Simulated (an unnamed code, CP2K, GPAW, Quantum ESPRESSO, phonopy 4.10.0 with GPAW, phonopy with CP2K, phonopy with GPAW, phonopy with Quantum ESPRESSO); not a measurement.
# TaAgTe3 (Pm-3m): frozen phonons in the unit cell, part 2 of 3

Aim: the zone-centre modes of TaAgTe3 (Pm-3m) from the forces on displaced atoms, in more than one program.

Quantum ESPRESSO 7.5; DFT PBEsol, scalar-relativistic, plane waves, PseudoDojo norm-conserving pseudopotentials (first level; the others are named where they enter).

So far, highest optical zone-centre mode (no LO-TO term) (cm⁻¹): step 5 (from forces to phonons, Quantum ESPRESSO PBEsol (own cell)) 202.

The structure was built from a prototype and need not be the compound's stable phase.

**7. Forces on displaced atoms, GPAW LDA (own cell)**

Level of this step: DFT LDA, scalar-relativistic, plane waves, GPAW PAW setups (GPAW).

File forces.py:

```python
import os
import numpy as np
from ase.io import read, write
from gpaw import GPAW, PW, FermiDirac
from glob import glob
from ase.parallel import parprint, world

def calculator(label):
    return GPAW(mode=PW(500), xc='LDA', kpts={'size': (8, 8, 8), 'gamma': True}, occupations=FermiDirac(0.1),
                convergence={'forces': 1e-4, 'density': 1e-7}, maxiter=200, txt=label + '.txt')

forces = []
for name in sorted(glob('POSCAR-*')):
    atoms = read(name, format='vasp')
    atoms.calc = calculator(name.replace('POSCAR', 'disp'))
    forces.append(atoms.get_forces())
    parprint(name, 'energy', round(atoms.get_potential_energy(), 6), 'eV  largest force', round(float(abs(forces[-1]).max()), 5), 'eV/A', flush=True)
if world.rank == 0:
    np.save('forces.npy', np.array(forces))
```

File POSCAR:

```
Ag Ta Te
 1.0000000000000000
     5.2830342999999989    0.0000000000000000    0.0000000000000000
     0.0000000000000000    5.2830342999999989    0.0000000000000000
     0.0000000000000000    0.0000000000000000    5.2830342999999989
 Ag  Ta  Te 
   1   1   3
Direct
  0.0000000000000000  0.0000000000000000  0.0000000000000000
  0.5000000000000000  0.5000000000000000  0.5000000000000000
  0.5000000000000000  0.5000000000000000  0.0000000000000000
  0.5000000000000000  0.0000000000000000  0.5000000000000000
  0.0000000000000000  0.5000000000000000  0.5000000000000000
```

File displace.py:

```python
import phonopy
from phonopy.interface.calculator import read_crystal_structure, write_supercells_with_displacements

cell, info = read_crystal_structure('POSCAR', interface_mode='vasp')
ph = phonopy.Phonopy(cell, supercell_matrix=[1, 1, 1], primitive_matrix='P')
ph.generate_displacements(distance=0.02)
write_supercells_with_displacements('vasp', ph.supercell, ph.supercells_with_displacements)
ph.save('phonopy_disp.yaml')
print(len(ph.supercells_with_displacements), 'displaced supercells of', len(ph.supercell), 'atoms')
```

Started as:

```
$ python displace.py
$ mpirun -n 4 gpaw python forces.py
```

Log:

```text
POSCAR-001 energy -24.063205 eV  largest force 0.0202 eV/A
POSCAR-002 energy -24.061592 eV  largest force 0.21117 eV/A
POSCAR-003 energy -24.061619 eV  largest force 0.2149 eV/A
```

Worked out from the results:

| Item | Value |
| --- | --- |
| net force left over, by displaced cell | 1.00e-5, 0, 0 eV/Å |

The largest force components lie between 0.020 and 0.21 eV/Å.

**8. From forces to phonons, GPAW LDA (own cell)**

File phonons.py:

```python
import numpy as np
import phonopy

ph = phonopy.load('phonopy_disp.yaml', produce_fc=False, is_nac=False)
f = np.load('forces.npy')
ph.forces = f - f.mean(axis=1, keepdims=True)
ph.produce_force_constants()
ph.symmetrize_force_constants()
ph.run_qpoints([[0, 0, 0]])
print('THz', np.round(ph.qpoints.frequencies[0], 3))
ph.set_irreps([0, 0, 0], degeneracy_tolerance=0.05)
ph.show_irreps()
```

Started as:

```
$ python phonons.py
```

Log:

```text
THz [-2.115 -2.115 -2.115 -2.09  -2.09  -2.09  -0.379 -0.379 -0.379 -0.
 -0.    -0.     6.361  6.361  6.361]

-------------------------------
  Irreducible representations
-------------------------------
q-point: [0. 0. 0.]
Point group: m-3m
Point group at q-point: m-3m

Original rotation matrices:

     1         2         3         4         5         6
 --------  --------  --------  --------  --------  --------
  1  0  0  -1  0  0   0 -1  0   0  1  0  -1  0  0   1  0  0
  0  1  0   0 -1  0   1  0  0  -1  0  0   0 -1  0   0  1  0
  0  0  1   0  0 -1   0  0  1   0  0 -1   0  0  1   0  0 -1

     7         8         9        10        11        12
 --------  --------  --------  --------  --------  --------
  0  1  0   0 -1  0   1  0  0  -1  0  0   0 -1  0   0  1  0
 -1  0  0   1  0  0   0 -1  0   0  1  0  -1  0  0   1  0  0
  0  0  1   0  0 -1   0  0 -1   0  0  1   0  0 -1   0  0  1

    13        14        15        16        17        18
 --------  --------  --------  --------  --------  --------
 -1  0  0   1  0  0   0  1  0   0 -1  0   0  0  1   0  0 -1
  0  1  0   0 -1  0   1  0  0  -1  0  0   1  0  0  -1  0  0
  0  0 -1   0  0  1   0  0 -1   0  0  1   0  1  0   0 -1  0

    19        20        21        22        23        24
 --------  --------  --------  --------  --------  --------
  0  0  1   0  0 -1   0  0  1   0  0 -1   0  0  1   0  0 -1
  0 -1  0   0  1  0  -1  0  0   1  0  0   0  1  0   0 -1  0
  1  0  0  -1  0  0   0 -1  0   0  1  0  -1  0  0   1  0  0

    25        26        27        28        29        30
 --------  --------  --------  --------  --------  --------
  0  0 -1   0  0  1   0  0 -1   0  0  1   0  0 -1   0  0  1
  1  0  0  -1  0  0   0 -1  0   0  1  0  -1  0  0   1  0  0
  0 -1  0   0  1  0  -1  0  0   1  0  0   0  1  0   0 -1  0

    31        32        33        34        35        36
 --------  --------  --------  --------  --------  --------
  0  0 -1   0  0  1   0  1  0   0 -1  0   1  0  0  -1  0  0
[...]
37        38        39        40        41        42
 --------  --------  --------  --------  --------  --------
[...]
43        44        45        46        47        48
 --------  --------  --------  --------  --------  --------
[...]
Transformation matrix:

 1.000  0.000  0.000
 0.000  1.000  0.000
 0.000  0.000  1.000

Rotation matrices after transformation matrix:

     E         i        C4        S4       C4^2       sgh
 --------  --------  --------  --------  --------  --------
[...]
C4        S4       C4^2       sgh       C2        sgd
 --------  --------  --------  --------  --------  --------
[...]
C4^2       sgh       C2        sgd       C3        S6
 --------  --------  --------  --------  --------  --------
[...]
C2        sgd       C3        S6        C4        S4
 --------  --------  --------  --------  --------  --------
[...]
C3        S6        C2        sgd       C3        S6
 --------  --------  --------  --------  --------  --------
[...]
C4        S4        C3        S6        C4        S4
 --------  --------  --------  --------  --------  --------
[...]
0  1  0   0 -1  0   0  0  1   0  0 -1   0  0  1   0  0 -1
  1  0  0  -1  0  0   1  0  0  -1  0  0   0 -1  0   0  1  0

    C3        S6        C2        sgd       C3        S6
 --------  --------  --------  --------  --------  --------
  0 -1  0   0  1  0  -1  0  0   1  0  0   0 -1  0   0  1  0
  0  0  1   0  0 -1   0  0  1   0  0 -1   0  0 -1   0  0  1
 -1  0  0   1  0  0   0  1  0   0 -1  0   1  0  0  -1  0  0

    C2        sgd       C3        S6        C4        S4
 --------  --------  --------  --------  --------  --------
 -1  0  0   1  0  0   0  1  0   0 -1  0   1  0  0  -1  0  0
  0  0 -1   0  0  1   0  0 -1   0  0  1   0  0 -1   0  0  1
  0 -1  0   0  1  0  -1  0  0   1  0  0   0  1  0   0 -1  0

Character table:

  1 (  -2.115): Not found. Try adjusting tolerance value in IRREPS.
    ( 6,   0.0) ( 6, 180.0) ( 0,   0.0) ( 0,   0.0) ( 2, 180.0) ( 2,   0.0)
    ( 0,   0.0) ( 0,   0.0) ( 2, 180.0) ( 2,   0.0) ( 0,   0.0) ( 0,   0.0)
    ( 2, 180.0) ( 2,   0.0) ( 0,   0.0) ( 0,   0.0) ( 0,   0.0) ( 0,   0.0)
    ( 0,   0.0) ( 0,   0.0) ( 0,   0.0) ( 0,   0.0) ( 0,   0.0) ( 0,   0.0)
    ( 0,   0.0) ( 0,   0.0) ( 0,   0.0) ( 0,   0.0) ( 0,   0.0) ( 0,   0.0)
    ( 0,   0.0) ( 0,   0.0) ( 0,   0.0) ( 0,   0.0) ( 0,   0.0) ( 0,   0.0)
    ( 0,   0.0) ( 0,   0.0) ( 0,   0.0) ( 0,   0.0) ( 0,   0.0) ( 0,   0.0)
    ( 0,   0.0) ( 0,   0.0) ( 0,   0.0) ( 0,   0.0) ( 0,   0.0) ( 0,   0.0)

  7 (  -0.379): T1u
    ( 3,   0.0) ( 3, 180.0) ( 1,   0.0) ( 1, 180.0) ( 1, 180.0) ( 1,   0.0)
    ( 1,   0.0) ( 1, 180.0) ( 1, 180.0) ( 1,   0.0) ( 1, 180.0) ( 1,   0.0)
    ( 1, 180.0) ( 1,   0.0) ( 1, 180.0) ( 1,   0.0) ( 0,   0.0) ( 0,   0.0)
    ( 1, 180.0) ( 1,   0.0) ( 0,   0.0) ( 0,   0.0) ( 1,   0.0) ( 1, 180.0)
    ( 0,   0.0) ( 0,   0.0) ( 1, 180.0) ( 1,   0.0) ( 0,   0.0) ( 0,   0.0)
    ( 1,   0.0) ( 1, 180.0) ( 0,   0.0) ( 0,   0.0) ( 1,   0.0) ( 1, 180.0)
    ( 0,   0.0) ( 0,   0.0) ( 1, 180.0) ( 1,   0.0) ( 0,   0.0) ( 0,   0.0)
    ( 1, 180.0) ( 1,   0.0) ( 0,   0.0) ( 0,   0.0) ( 1,   0.0) ( 1, 180.0)

 10 (  -0.000): T1u
[...]
13 (   6.361): T1u
    ( 3,   0.0) ( 3, 180.0) ( 1,   0.0) ( 1, 180.0) ( 1, 180.0) ( 1,   0.0)
    ( 1,   0.0) ( 1, 180.0) ( 1, 180.0) ( 1,   0.0) ( 1, 180.0) ( 1,   0.0)
    ( 1, 180.0) ( 1,   0.0) ( 1, 180.0) ( 1,   0.0) ( 0,   0.0) ( 0,   0.0)
    ( 1, 180.0) ( 1,   0.0) ( 0,   0.0) ( 0,   0.0) ( 1,   0.0) ( 1, 180.0)
    ( 0,   0.0) ( 0,   0.0) ( 1, 180.0) ( 1,   0.0) ( 0,   0.0) ( 0,   0.0)
    ( 1,   0.0) ( 1, 180.0) ( 0,   0.0) ( 0,   0.0) ( 1,   0.0) ( 1, 180.0)
    ( 0,   0.0) ( 0,   0.0) ( 1, 180.0) ( 1,   0.0) ( 0,   0.0) ( 0,   0.0)
    ( 1, 180.0) ( 1,   0.0) ( 0,   0.0) ( 0,   0.0) ( 1,   0.0) ( 1, 180.0)
```

Worked out from the results:

```yaml
highest_optical_zone_centre_mode_no_lo_to_term: 212.2 cm⁻¹
lowest_optical_zone_centre_mode: -70.55 cm⁻¹
```

No LO-TO term; unit eigenvectors of the mass-weighted matrix. The modes at Γ (shares of kinetic energy by element, %) (negative means imaginary):

| mode | frequency (cm⁻¹) | Ag % | Ta % | Te % |
| --- | --- | --- | --- | --- |
| 1 | -70.5 | 0 | 0 | 100 |
| 2 | -70.5 | 0 | 0 | 100 |
| 3 | -70.5 | 0 | 0 | 100 |
| 4 | -69.7 | 51 | 6 | 43 |
| 5 | -69.7 | 51 | 6 | 43 |
| 6 | -69.7 | 51 | 6 | 43 |
| 7 | -12.6 | 33 | 43 | 24 |
| 8 | -12.6 | 33 | 43 | 24 |
| 9 | -12.6 | 33 | 43 | 24 |
| 10 | 0.0 | 16 | 27 | 57 |
| 11 | 0.0 | 16 | 27 | 57 |
| 12 | 0.0 | 16 | 27 | 57 |
| 13 | 212.2 | 0 | 24 | 76 |
| 14 | 212.2 | 0 | 24 | 76 |
| 15 | 212.2 | 0 | 24 | 76 |

Displacements in mode 3 (-70.5 cm⁻¹), the largest set to 1:
```
Ag1  0.00  0.00  0.00
Ta2  0.00  0.00  0.00
Te3  0.44 -0.46  0.00
Te4 -0.44  0.00  1.00
Te5  0.00  0.46 -1.00
```

Displacements in mode 6 (-69.7 cm⁻¹), the largest set to 1:
```
Ag1  1.00 -0.01 -0.08
Ta2  0.26  0.00 -0.02
Te3 -0.59  0.01  0.00
Te4 -0.59  0.00  0.05
Te5 -0.02  0.01  0.05
```

The highest optical mode goes from 202 cm⁻¹ in the first level to 212 cm⁻¹, in a cell 3.7 % smaller, which alone would push it that way.

**9. Side by side: Quantum ESPRESSO PBEsol PseudoDojo 74 (own cell) and GPAW LDA 500 (own cell)**

Modes are matched by rank at each shared wavevector, so modes of unlike symmetry can be paired where their order differs.

Worked out from the results:

| Property | Result |
| --- | --- |
| root-mean-square difference | 12.75 cm⁻¹ |
| largest difference | 22.9 cm⁻¹ |

Mode numbers are those of the first run; the acoustic modes at Γ are left out. Frequencies side by side, by row:

| q (reciprocal lattice) | mode | Quantum ESPRESSO PBEsol PseudoDojo 74 (own cell) (cm⁻¹) | GPAW LDA 500 (own cell) (cm⁻¹) |
| --- | --- | --- | --- |
| 0 0 0 | 1 | -71.59 | -70.55 |
| 0 0 0 | 2 | -71.59 | -70.55 |
| 0 0 0 | 3 | -71.59 | -70.55 |
| 0 0 0 | 4 | -64.75 | -69.72 |
| 0 0 0 | 5 | -64.75 | -69.72 |
| 0 0 0 | 6 | -64.75 | -69.72 |
| 0 0 0 | 10 | 10.26 | -12.64 |
| 0 0 0 | 11 | 10.26 | -12.64 |
| 0 0 0 | 12 | 10.26 | -12.64 |
| 0 0 0 | 13 | 202.2 | 212.2 |
| 0 0 0 | 14 | 202.2 | 212.2 |
| 0 0 0 | 15 | 202.2 | 212.2 |

The largest difference on the solved modes is 22.9 cm⁻¹, 11 % of the first level's highest frequency, between 10 and 13i cm⁻¹ as paired by rank.

**10. Displaced cells, GPAW LDA dzp**

Atomic orbitals (dzp) on a grid make a smaller and less complete basis than plane waves.

This step: DFT LDA, scalar-relativistic, numerical atomic orbitals (dzp), GPAW PAW setups (GPAW 26.7.0).

forces.py, as its differences from that of step 7:

```diff
@@ -3,3 +3,3 @@
 from ase.io import read, write
-from gpaw import GPAW, PW, FermiDirac
+from gpaw import GPAW, FermiDirac
 from glob import glob
@@ -8,4 +8,4 @@
 def calculator(label):
-    return GPAW(mode=PW(500), xc='LDA', kpts={'size': (8, 8, 8), 'gamma': True}, occupations=FermiDirac(0.1),
-                convergence={'forces': 1e-4, 'density': 1e-7}, maxiter=200, txt=label + '.txt')
+    return GPAW(mode='lcao', basis='dzp', h=0.14, xc='LDA', kpts={'size': (8, 8, 8), 'gamma': True},
+                occupations=FermiDirac(0.1), convergence={'density': 1e-7}, maxiter=200, txt=label + '.txt')
```

File POSCAR:

```
Ag Ta Te
 1.0000000000000000
     5.3496461000000028    0.0000000000000000    0.0000000000000000
     0.0000000000000000    5.3496461000000028    0.0000000000000000
     0.0000000000000000    0.0000000000000000    5.3496461000000028
 Ag  Ta  Te 
   1   1   3
Direct
  0.0000000000000000  0.0000000000000000  0.0000000000000000
  0.5000000000000000  0.5000000000000000  0.5000000000000000
  0.5000000000000000  0.5000000000000000  0.0000000000000000
  0.5000000000000000  0.0000000000000000  0.5000000000000000
  0.0000000000000000  0.5000000000000000  0.5000000000000000
```

displace.py is that of step 7.

Started as:

```
$ python displace.py
$ mpirun -n 4 gpaw python forces.py
```

Log:

```text
POSCAR-001 energy -22.439663 eV  largest force 0.02975 eV/A
POSCAR-002 energy -22.438085 eV  largest force 0.19472 eV/A
```

The run was cut off at its time limit.

The time allotted to this level ran out, so this level gives no phonons.

**11. Forces on displaced atoms, CP2K GFN1-xTB**

Extended tight binding keeps a minimal basis and fitted matrix elements, to save cost against DFT; its parameters were fitted to molecules.

This step: GFN1-xTB tight binding, periodic (CP2K 2026.2).

File forces.py:

```python
import os
import numpy as np
from ase.io import read, write
from ase.calculators.cp2k import CP2K
from glob import glob

INP = '''&FORCE_EVAL
 &DFT
  &QS
   METHOD xTB
   EPS_DEFAULT 1E-12
   &XTB
    GFN_TYPE 1
    DO_EWALD T
    CHECK_ATOMIC_CHARGES F
   &END
  &END
  &POISSON
   &EWALD
    EWALD_TYPE SPME
    ALPHA 1.0
    GMAX 75
   &END
  &END
  &KPOINTS
   SCHEME MONKHORST-PACK 8 8 8
   GAMMA_CENTERED T
  &END
  &SCF
   EPS_SCF 1E-6
   SCF_GUESS ATOMIC
   ADDED_MOS 10
   &DIAGONALIZATION
   &END
   &MIXING
    METHOD BROYDEN_MIXING
    ALPHA 0.2
    NBUFFER 10
   &END
   &SMEAR
    METHOD FERMI_DIRAC
    ELECTRONIC_TEMPERATURE 1160
   &END
  &END
 &END
&END'''

def calculator(label):
    return CP2K(command='mpirun -n 4 cp2k.psmp -s', label=label, xc=None, basis_set=None, basis_set_file=None, potential_file=None,
                pseudo_potential=None, cutoff=None, max_scf=200, poisson_solver=None, stress_tensor=False, print_level='MEDIUM', inp=INP)

forces = []
for name in sorted(glob('POSCAR-*')):
    atoms = read(name, format='vasp')
    atoms.calc = calculator(name.replace('POSCAR', 'disp'))
    forces.append(atoms.get_forces())
    print(name, 'energy', round(atoms.get_potential_energy(), 6), 'eV  largest force', round(float(abs(forces[-1]).max()), 5), 'eV/A', flush=True)
    atoms.calc.close()
np.save('forces.npy', np.array(forces))
```

POSCAR is that of step 10.

displace.py, as its differences from that of step 10:

```diff
@@ -5,3 +5,3 @@
 ph = phonopy.Phonopy(cell, supercell_matrix=[1, 1, 1], primitive_matrix='P')
-ph.generate_displacements(distance=0.02)
+ph.generate_displacements(distance=0.03)
 write_supercells_with_displacements('vasp', ph.supercell, ph.supercells_with_displacements)
```

Started as:

```
$ python displace.py
$ python forces.py
```

Log:

```text
POSCAR-001 energy -476.270693 eV  largest force 0.10604 eV/A
POSCAR-002 energy -476.265198 eV  largest force 0.44352 eV/A
POSCAR-003 energy -476.265186 eV  largest force 0.41861 eV/A
```

Worked out from the results:

| Item | Value |
| --- | --- |
| net force left over, by displaced cell | 0, 0, 0 eV/Å |

The largest force components lie between 0.11 and 0.44 eV/Å.

(Continued in part 3 of 3.)

[Host names and launcher messages were left out of these logs when they were recorded.]

[Logs are printed without paths, hosts, clocks, repeated set-up lines and the standing remarks that a program may print on its own settings, such as how far it seeks lower states.]

[Hosts, paths, dates, database ids (printed as entryN), source tags and the programs' standing remarks are cut or masked in the printed files.]
